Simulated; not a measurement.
# MoSi2N4/MoSi2N4 (MoSi2N4 type multilayer): band gap by G0W0 on PBEsol, part 3 of 3

How far does one-shot GW move the PBEsol gap of MoSi2N4/MoSi2N4 (MoSi2N4 type multilayer)?

PBEsol, then G0W0 on it, plane waves, PAW. Known limits of the many-body steps: not at the basis limit; coarse mesh for a sheet; no spin-orbit coupling.

So far. Step 3 (Bands along the symmetry lines): The gap is indirect, with the least direct gap 0.47 eV higher. Step 4 (G0W0 on the 9×9×1 mesh): The gap on the mesh goes from 1.68 eV to 2.47 eV, a correction of +0.79 eV. Between the two edge states, bare exchange in place of the xc potential would open the gap by 5.39 eV, and correlation takes back 4.60 eV.

## 5. Spin-orbit coupling

The many-body steps leave out spin-orbit coupling, so its effect is taken from a two-component run, with twice the bands.

This step: DFT, PBEsol with spin-orbit coupling, plane waves, PAW; PAW set soft_1.

Contents of input.yaml:

```yaml
crystal:
  lattice:
    - [2.8792076796, 0.0, 0.0]
    - [-1.4396038398, 2.4934669933, 0.0]
    - [0.0, 0.0, 56.4]
  atoms:
    - { symbol: Mo, position: [0.0, 0.0, 0.4147479576] }
    - { symbol: "N", position: [0.3333333333, 0.6666666667, 0.4366006737] }
    - { symbol: "N", position: [0.3333333333, 0.6666666667, 0.3928771717] }
    - { symbol: Si, position: [0.3333333333, 0.6666666667, 0.4673375125] }
    - { symbol: Si, position: [0.3333333333, 0.6666666667, 0.362112099] }
    - { symbol: "N", position: [0.6666666667, 0.3333333333, 0.476213252] }
    - { symbol: "N", position: [0.6666666667, 0.3333333333, 0.353048852] }
    - { symbol: Mo, position: [0.0, 0.0, 0.5852520424] }
    - { symbol: "N", position: [0.6666666667, 0.3333333333, 0.6071228283] }
    - { symbol: "N", position: [0.6666666667, 0.3333333333, 0.5633993263] }
    - { symbol: Si, position: [0.6666666667, 0.3333333333, 0.637887901] }
    - { symbol: Si, position: [0.6666666667, 0.3333333333, 0.5326624875] }
    - { symbol: "N", position: [0.3333333333, 0.6666666667, 0.646951148] }
    - { symbol: "N", position: [0.3333333333, 0.6666666667, 0.523786748] }
  periodic: [true, true, false]
kpoints:
  mp_grid: { grid: [9, 9, 1] }
  band_path:
    path: [[0.0, 0.0, 0.0], [0.5, 0.0, 0.0], [0.3333333333, 0.3333333333, 0.0]]
    npoints: 1
hamiltonian:
  xc: pbesol
  pseudopotentials: { kind: paw_fr, paw: { folder: soft_1 }, xc_functional: pbe }
scf:
  occupations: { method: fixed }
  n_extra_bands: 16
magnetization:
  noncollinear: true
  spin_orbit: true
output:
  eigenvalues: true
  forces: true
  stress: true
```

Launch:

```
$ dft run input.yaml --threads 2 --pin off --max-ram 92160MiB --backend cuda --events-out ev --progress --plain --runs-dir out --devices 1 --max-vram 13GiB
```

Numbers of over 12 decimals in the logs are rounded to 6 here.

What it wrote:

```text
[...]
GPUs: using 1 of 1 available (devices: 1).
[...]
non-collinear run that drives no moment, with spin-orbit: no starting moment large enough to seed its density (crystal.atoms[].spin), no starting occupations that ask for one, no magnetisation constraint and no magnetic field, so the semilocal B_xc is pinned to zero
[...]
GPU FFT provider: cuFFT
GPU libraries: cuBLAS 13.8.2, cuFFT 12.4.0, cuSOLVER 12.3.4
Crystal: 14 atoms, lattice volume = 404.907 Å³
Basis set: ecut = 420 eV, 7917 PW (Γ), exchange–correlation on 40×40×768 points (8 copies of the dense FFT grid, shifted against one another)
Bands: 100, of which v1, the nominal top of the filled ones, is band 84 counted from 1 (83 counted from 0)
Symmetry: 12 space group operations + 12 with time reversal
[...]
k-points: 12 of 81
Projection manifold: j_resolved (fully-relativistic pseudo-atomic orbitals)
[...]
GPU buffer pool allocated for 153600 grid points (all kernels)
[...]
SCF iter   1: F=—  HF=-15344.545115 eV  |F-HF|=—  |Δ(HF+E_count)|=         —  Δρ=1.19e-1  dr2=6.72e1  dr2_m=0.00e0 (ungated)  ethr=3.10e-3  |M|=0.00e0 ∫|m|=0.00e0 μB  |m|>n=0.0e0 m-floor=0.0e0 τ_xc=0.0e0  β_m=0.30  ⟨swp⟩=8.4  Hψ=4441  notcnv=0  defer=142
[...]
spin=Noncollinear: Resta preconditioning applied to the charge; magnetization (m_x, m_y, m_z) channels mix plain (no charge-response kernel on spin).
[...]
Free energy (F): -15326.148115 eV
[...]
Internal energy: -15326.148115 eV  (E = F + TS)
E sigma→0 (E₀):  -15326.148115 eV
Fermi energy:    -5.320058 eV
[...]
--- Forces (eV/Å), atoms counted from 1 ---
  atom   1  Mo     0.00000000    -0.00000000    -0.03270728
  atom   2  N      0.00000000    -0.00000000     0.00680008
  atom   3  N      0.00000000    -0.00000000    -0.02243881
  atom   4  Si     0.00000000    -0.00000000     0.00187762
  atom   5  Si     0.00000000    -0.00000000    -0.08948073
  atom   6  N      0.00000000     0.00000000     0.00457565
  atom   7  N      0.00000000     0.00000000    -0.03782675
  atom   8  Mo     0.00000000     0.00000000     0.03270728
  atom   9  N      0.00000000     0.00000000     0.02243881
  atom  10  N     -0.00000000     0.00000000    -0.00680008
  atom  11  Si    -0.00000000     0.00000000     0.08948073
  atom  12  Si     0.00000000     0.00000000    -0.00187762
  atom  13  N      0.00000000    -0.00000000     0.03782675
  atom  14  N     -0.00000000    -0.00000000    -0.00457565
  max |Σ_I F_I| component: 4.63e-17 eV/Å
--- 2D stress c σ (N/m, compression-positive) ---
        7.350791       0.000000       0.000000
        0.000000       7.350791       0.000000
        0.000000       0.000000       0.000000
  P = ½ c Tr σ = 7.3508 N/m
--- Band table (eV; the first three rows and the last of 12) ---
  k-point 0: bands = [... 80 lower, -5.4427, -5.4427, -5.3201, -5.3201, -2.6052, -2.6052, -2.6041, -2.6041, ... 12 higher]
  k-point 1: bands = [... 80 lower, -5.6936, -5.6936, -5.6412, -5.6412, -2.7674, -2.7674, -2.6959, -2.6959, ... 12 higher]
  k-point 2: bands = [... 80 lower, -6.4355, -6.4355, -6.4144, -6.4144, -2.7166, -2.7166, -2.6787, -2.6787, ... 12 higher]
  k-point 11: bands = [... 80 lower, -5.8502, -5.8502, -5.7216, -5.7216, -3.6459, -3.6459, -3.6432, -3.6432, ... 12 higher]
[key lines of the parts left out:]
SCF converged after 12 iterations
Magnetization: |M| = 0.0000 μB,  M = (+0.0000, +0.0000, +0.0000) μB
```

Elapsed: 14 s, on 1 × NVIDIA H100 80GB HBM3 (shared by 6 runs) with 2 threads of AMD EPYC 7R13 (Zen 3), shared host; peak memory 1.1 GiB.

Numbers from this step:

```yaml
gap: 1.674 eV
valence_top_at: Γ
conduction_bottom_at: K
least_direct_gap: 2.076 eV
cell_height: 56.40 Å
thickness_between_outer_atoms: 16.58 Å
ionisation_potential_top_face: 5.320 eV
electron_affinity_top_face: 3.646 eV
```

The gap is that of PBEsol.

With spin-orbit coupling the PBEsol gap goes from 1.677 eV to 1.674 eV, a change of −0.002 eV, read at the same corners and edge points and on the mesh. Added to the G0W0 gap, 2.466 eV, it gives 2.463 eV.

## 6. Summary of results

```yaml
pbesol_gap: 1.68 eV, indirect
g0w0_gap_on_the_mesh: 2.47 eV, from k = Γ to k = (0.333, 0.333, 0.000)
with_the_spin_orbit_change: 2.46 eV
gw_settings: 9×9×1 mesh, 481 empty bands, screening to 65 eV, PAW set soft_1 files
known_limits: not at the basis limit; coarse mesh for a sheet
```

**Reading.** G0W0 changes the gap by +0.79 eV, from 1.68 eV to 2.47 eV on the mesh: the valence edge shifts by +0.26 eV and the conduction edge by +1.05 eV on the run's own scale; in a sheet such absolute shifts are far from their band limit. Z is 0.77 and 0.76 at the edges, as usual for well-defined quasiparticles. The GW step took 2 min, about 11 times the 11 s of the PBEsol step. The run is at finite bands, cutoff and mesh; with a second rung (240 bands and 36 eV gave 2.53 eV, 523 bands and 65 eV 2.47 eV), a line in one over the bands estimates the limit at 2.41 eV on this mesh. The mesh in the plane is coarse for a sheet; gap and any exciton binding can still move on denser ones.

[Paths, hosts, dates, memory and timing lines, banners, echoed tables and standing remarks are left out of the program output.]

[Logs are printed without paths, hosts, clocks, repeated set-up lines and the standing remarks that a program may print on its own settings, such as how far it seeks lower states.]

[Runs of the session that timed out or met a known fault of the program may be left out.]

[Cells called generated may have been cut or substituted from an entry of the Crystallography Open Database or the Materials Project.]

[Hosts, paths, dates, database ids (printed as entryN), source tags and the programs' standing remarks are cut or masked in the printed files.]
